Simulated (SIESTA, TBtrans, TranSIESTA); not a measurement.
## Green-function transport: 5 In atoms in a B chain

Wanted: T(E) and the current-voltage curve of 5 In atoms in a B chain. The current runs along the third cell vector; the first and last atoms are layers of the leads.

Main program and level: SIESTA 5.4.2, TranSIESTA 5.4.2 and TBtrans 5.4.2; LDA, numerical atomic orbitals (DZP), PseudoDojo norm-conserving files converted to PSML; Green functions with half-infinite leads, in the first sound run; inputs show where later runs differ.

### 1. The structure

The cell holds 19 atoms: 14 B and 5 In. Its edges and angles: a = 9.000 Å, b = 9.000 Å, c = 36.403 Å, α = 90.0°, β = 90.0°, γ = 90.0°. Regions: left electrode layer, 5 atoms (5 B); scattering region, 9 atoms (4 B and 5 In); right electrode layer, 5 atoms (5 B). Vacuum lies along a and b. The structure's axis is c.

Structure file:

```cif
data_structure
_symmetry_space_group_name_H-M 'P 1'
_symmetry_Int_Tables_number 1
_cell_length_a 9.0000
_cell_length_b 9.0000
_cell_length_c 36.4032
_cell_angle_alpha 90.000
_cell_angle_beta 90.000
_cell_angle_gamma 90.000
_cell_volume 2948.66
loop_
_atom_site_label
_atom_site_type_symbol
_atom_site_fract_x
_atom_site_fract_y
_atom_site_fract_z
_atom_site_occupancy
B1 B 0.50000 0.50000 0.02129 1
B2 B 0.50000 0.50000 0.06387 1
B3 B 0.50000 0.50000 0.10645 1
B4 B 0.50000 0.50000 0.14903 1
B5 B 0.50000 0.50000 0.19160 1
B6 B 0.50000 0.50000 0.23418 1
B7 B 0.50000 0.50000 0.27676 1
In8 In 0.50000 0.50000 0.33793 1
In9 In 0.50000 0.50000 0.41896 1
In10 In 0.50000 0.50000 0.50000 1
In11 In 0.50000 0.50000 0.58104 1
In12 In 0.50000 0.50000 0.66207 1
B13 B 0.50000 0.50000 0.72324 1
B14 B 0.50000 0.50000 0.76582 1
B15 B 0.50000 0.50000 0.80840 1
B16 B 0.50000 0.50000 0.85097 1
B17 B 0.50000 0.50000 0.89355 1
B18 B 0.50000 0.50000 0.93613 1
B19 B 0.50000 0.50000 0.97871 1
```

### 2. The electrode

First the electrode alone: a periodic run of one principal layer, saved for the self-energies. Its Fermi level is the reference for all that follows.

The input, ELEC.fdf:

```
SystemLabel ELEC
NumberOfAtoms 5
NumberOfSpecies 2
%block ChemicalSpeciesLabel
  1 5 B
  2 49 In
%endblock ChemicalSpeciesLabel
LatticeConstant 1.0 Ang
%block LatticeVectors
  9.000000 0.000000 0.000000
  0.000000 9.000000 0.000000
  0.000000 0.000000 7.750000
%endblock LatticeVectors
AtomicCoordinatesFormat Ang
%block AtomicCoordinatesAndAtomicSpecies
  4.500000 4.500000 0.775000 1
  4.500000 4.500000 2.325000 1
  4.500000 4.500000 3.875000 1
  4.500000 4.500000 5.425000 1
  4.500000 4.500000 6.975000 1
%endblock AtomicCoordinatesAndAtomicSpecies
XC.Functional LDA
XC.Authors PW92
PAO.BasisSize DZP
PAO.EnergyShift 0.01 Ry
PAO.SplitNorm 0.15
Mesh.Cutoff 250 Ry
ElectronicTemperature 300 K
Spin non-polarized
MaxSCFIterations 200
SCF.MustConverge true
SCF.DM.Tolerance 0.0001
SCF.H.Tolerance 0.001 eV
SCF.Mixer.Method Pulay
SCF.Mixer.Weight 0.1
SCF.Mixer.History 10
WriteMullikenPop 1
%block kgrid.MonkhorstPack
  1 0 0 0.0
  0 1 0 0.0
  0 0 40 0.0
%endblock kgrid.MonkhorstPack
Diag.ParallelOverK true
TS.HS.Save true
TS.DE.Save true
```

Command:

```sh
$ OMP_NUM_THREADS=1 mpirun -n 4 siesta ELEC.fdf > main.lead.out
```

Output:

```text
[set-up: chosen lines alone; mixer, timer, moment and ruler lines and repeats of a warning are left out throughout]
                           *  WELCOME TO SIESTA  *
reinit: Reading from file ELEC.fdf
reinit: System Label: ELEC
Semicore shell(s) with 10 electrons included in the valence for In
%block PAO.Basis                 # Define Basis set
# WARNING: This information might be incomplete!
B                     2                    # Species label, number of l-shells
 n=2   0   2                         # n, l, Nzeta
   5.285      3.703
   1.000      1.000
 n=2   1   2 P   1                   # n, l, Nzeta, Polarization, NzetaPol
   6.342      4.458
   1.000      1.000
In                    4                    # Species label, number of l-shells
 n=5   0   2                         # n, l, Nzeta
   6.093      4.440
   1.000      1.000
 n=5   1   2                         # n, l, Nzeta
   8.196      6.112
   1.000      1.000
 n=4   2   1                         # n, l, Nzeta
   3.604
   1.000
 n=5   2   1                         # n, l, Nzeta
   8.196
   1.000
%endblock PAO.Basis
siesta: System type = chain
initatomlists: Number of atoms, orbitals, and projectors:      5    65    40
redata: Spin configuration                          = none
redata: Mesh Cutoff                                 =   250.0000 Ry
redata: Max. number of SCF Iter                     =      200
Total number of electrons:    15.000000
siesta: k-grid: Number of k-points = 21
Attempting to read DM from file... Failed...
InitMesh: MESH = 90 x 90 x 80 = 648000
InitMesh: Mesh cutoff (required, used) =   250.000   276.377 Ry
[...]
iscf     Eharris(eV)        E_KS(eV)     FreeEng(eV)     dDmax    Ef(eV) dHmax(eV)
   scf:    1     -394.948686     -389.748171     -389.754198  1.941652 -7.013778  3.778068
   scf:    2     -390.066921     -389.909267     -389.915289  0.009787 -6.796765  3.232273
   scf:    3     -390.718180     -390.382687     -390.388677  0.062166 -5.563117  0.094971
   scf:    4     -390.309926     -390.350529     -390.356528  0.026545 -6.001223  0.882562
   scf:    5     -390.405410     -390.383081     -390.389072  0.021063 -5.661886  0.001281
mix: Pulay -- inversion failed, > SVD [rank/size] 3 / 4
   scf:    6     -390.383081     -390.383081     -390.389072  0.000004 -5.661830  0.001441
   scf:    7     -390.383081     -390.383081     -390.389072  0.000007 -5.661884  0.001304
   scf:    8     -390.383081     -390.383081     -390.389072  0.000007 -5.661933  0.001180
   scf:    9     -390.383081     -390.383081     -390.389072  0.000006 -5.661977  0.001068
   scf:   10     -390.383081     -390.383081     -390.389072  0.000005 -5.662018  0.000966
SCF Convergence by DM+H criterion
max |DM_out - DM_in|         :     0.0000053418
max |H_out - H_in|      (eV) :     0.0009663935
SCF cycle converged after 10 iterations
[...]
siesta: E_KS(eV) =             -390.3831
[...]
Max    0.000000    constrained
[...]
siesta: Final energy (eV):
siesta:  Band Struct. =    -142.492118
siesta:       Kinetic =     243.399042
siesta:       Hartree =     426.770415
siesta:         Edftu =       0.000000
siesta:       Eso     =       0.000000
siesta:    Ext. field =       0.000000
siesta:         Exch. =    -130.833772
siesta:         Corr. =     -21.665932
siesta:     Bulk bias =       0.000000
siesta:   Exch.-corr. =    -152.499704
siesta:  Ion-electron =   -1060.819031
siesta:       Ion-ion =     152.766197
siesta:       Ekinion =       0.000000
siesta: D3 dispersion =       0.000000
siesta:         Total =    -390.383081
siesta:         Fermi =      -5.662018
[...]
WARNING: BASIS_ENTHALPY and BASIS_HARRIS_ENTHALPY files are deprecated. They will be removed in future releases.
[...]
Mulliken Atomic Populations:
Atom #   charge [q] valence [e]  Species
     1    -0.000000    3.000000  B
     2    -0.000000    3.000000  B
     3     0.000000    3.000000  B
     4     0.000000    3.000000  B
     5     0.000000    3.000000  B
--------------------
 Total    -0.000000
[...]
Job completed
Job completed
```

Run time: 4.6 s. Hardware: 4 MPI ranks of Arm Neoverse N1, shared host; peak memory 0.72 GiB.

Numbers from this step:

* free energy: -390.3891 eV
* Fermi energy: -5.662 eV
* orbitals: 65
* largest coupling past the next principal layer: 0 eV

SIESTA lists orbital radii in bohr. The longest on the lead's atoms, 6.34 bohr, is 3.36 Å, so two such orbitals overlap up to 6.71 Å; the nearest atoms of layers two apart are 9.30 Å apart. The projectors of the pseudopotentials let the Hamiltonian reach a little farther than the overlap.

The open system couples each principal layer to its neighbours alone. The stored Hamiltonian has no element past the next layer.

(Continued in part 2 of 6.)

[Logs are printed without paths, hosts, clocks, repeated set-up lines and the standing remarks that a program may print on its own settings, such as how far it seeks lower states.]

[Hosts, paths, dates, database ids (printed as entryN), source tags and the programs' standing remarks are cut or masked in the printed files.]

[The hand estimate by Mott's formula is printed only where it lies within 25 % of the full integral.]
